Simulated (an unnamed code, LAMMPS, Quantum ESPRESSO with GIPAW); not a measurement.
# What 31P and 67Zn NMR sees in a model phosphate glass

The model is a phosphate glass of 36 atoms, P8Zn4O24, relaxed by DFT.

```
atom  surroundings   further  mean bond (Å)  bridge angle (°)
  P1            Q2  next 2 P          1.557               154
  P2            Q3  next 3 P          1.549               169
  P3            Q2  next 2 P          1.564               154
  P4            Q2  next 2 P          1.555               162
  P5            Q2  next 2 P          1.564               134
  P6            Q3  next 3 P          1.554               161
  P7            Q1  next 1 P          1.562               146
  P8            Q1  next 1 P          1.552               131
 Zn9         Zn[4]         -          1.979                 -
Zn10         Zn[4]         -          1.992                 -
Zn11         Zn[4]         -          1.960                 -
Zn12         Zn[5]         -          2.144                 -
```

**Question.** What NMR parameters does DFT with PBE give for these sites (GIPAW shieldings, PAW field gradients)?

σ_iso is given with the printed shape term taken off. C_Q is for 67Zn.

| atom | σ_iso (ppm) | span (ppm) | C_Q (MHz) | η_Q |
| --- | --- | --- | --- | --- |
| P1 | 324.7 | 263.8 | - | - |
| P2 | 360.7 | 180.9 | - | - |
| P3 | 342.9 | 320.4 | - | - |
| P4 | 321.3 | 270.1 | - | - |
| P5 | 306.1 | 276.2 | - | - |
| P6 | 356.6 | 202.1 | - | - |
| P7 | 285.6 | 173.7 | - | - |
| P8 | 300.9 | 158.7 | - | - |
| Zn9 | 1674 | 331 | 15.89 | 0.94 |
| Zn10 | 1744 | 228 | 19.96 | 0.16 |
| Zn11 | 1601 | 347 | 25.0 | 0.69 |
| Zn12 | 1847 | 249 | 21.2 | 0.83 |

The mean 31P shift (read from the shieldings) falls with the number of bridging anions, by 30 to 35 ppm per bridge from Q1 to Q3, the order on which Qn assignments rest, though with so few atoms angles weigh in as well. The shares of structural units belong to this one small cell, cooled at 10 K/ps, and are not those of a real glass. The cell's shape was held, which leaves principal stresses that differ by up to 7.3 GPa. The response used a single k-point, (¼, ¼, ¼). In tests on three oxide cells of about 25 atoms that left errors of 1 to 3.5 ppm on Si and Al, under 1 ppm on B, Li and H and 5 to 12 ppm on O (r.m.s., against a shifted 2×2×2 mesh); other nuclei were not tested. Spans missed by up to 10 ppm on Si and Al and by tens of ppm on O, so none are given for anions.

Simulated data, not a measurement (program: the unnamed code and Quantum ESPRESSO with GIPAW).

Wall times in the study that this comes from, which may hold more runs than are used here (ZnP2O6, 36 atoms), on shared hosts:

| program | run | level | k-mesh | cutoff | hardware | wall time |
| --- | --- | --- | --- | --- | --- | --- |
| LAMMPS | dynamics of 150137 steps in all | – | – | – | 1 thread of Intel Xeon at 2.80GHz (Skylake/Cascade Lake) | – |
| unnamed code | relaxation of atoms | PBE | 1×1×1 | 420 eV | 4 threads of Arm Neoverse V2 | 19 s |
| unnamed code | SCF and fields at the nuclei | PBE | 2×2×2 | 420 eV | 2 threads of Intel Xeon at 2.30GHz | 20 s |
| Quantum ESPRESSO's pw.x | SCF | PBE | 1×1×1 | 50 Ry | 4 MPI ranks of Arm Neoverse V2 | – |
| Quantum ESPRESSO's gipaw.x | NMR shieldings | PBE | 1×1×1 | 50 Ry | 4 MPI ranks of Arm Neoverse V2 | – |
| Quantum ESPRESSO's pw.x | SCF (altered settings) | PBE | 1×1×1 | 50 Ry | 4 MPI ranks of Arm Neoverse V2 | – |
| Quantum ESPRESSO's gipaw.x | NMR shieldings (altered settings) | PBE | 1×1×1 | 50 Ry | 4 MPI ranks of Arm Neoverse V2 | – |

Each time is that of one step. Some steps read the files of earlier runs, which need not all be listed here.

[Logs are printed without paths, hosts, clocks, repeated set-up lines and the standing remarks that a program may print on its own settings, such as how far it seeks lower states.]

[Hosts, paths, dates, database ids (printed as entryN), source tags and the programs' standing remarks are cut or masked in the printed files.]

[Where a shifted k mesh is named, it is that of the shielding runs; field gradients and relaxations by the unnamed code can have run on the unshifted mesh.]

[This study's Quantum ESPRESSO runs used a patched development version (8.0dev).]
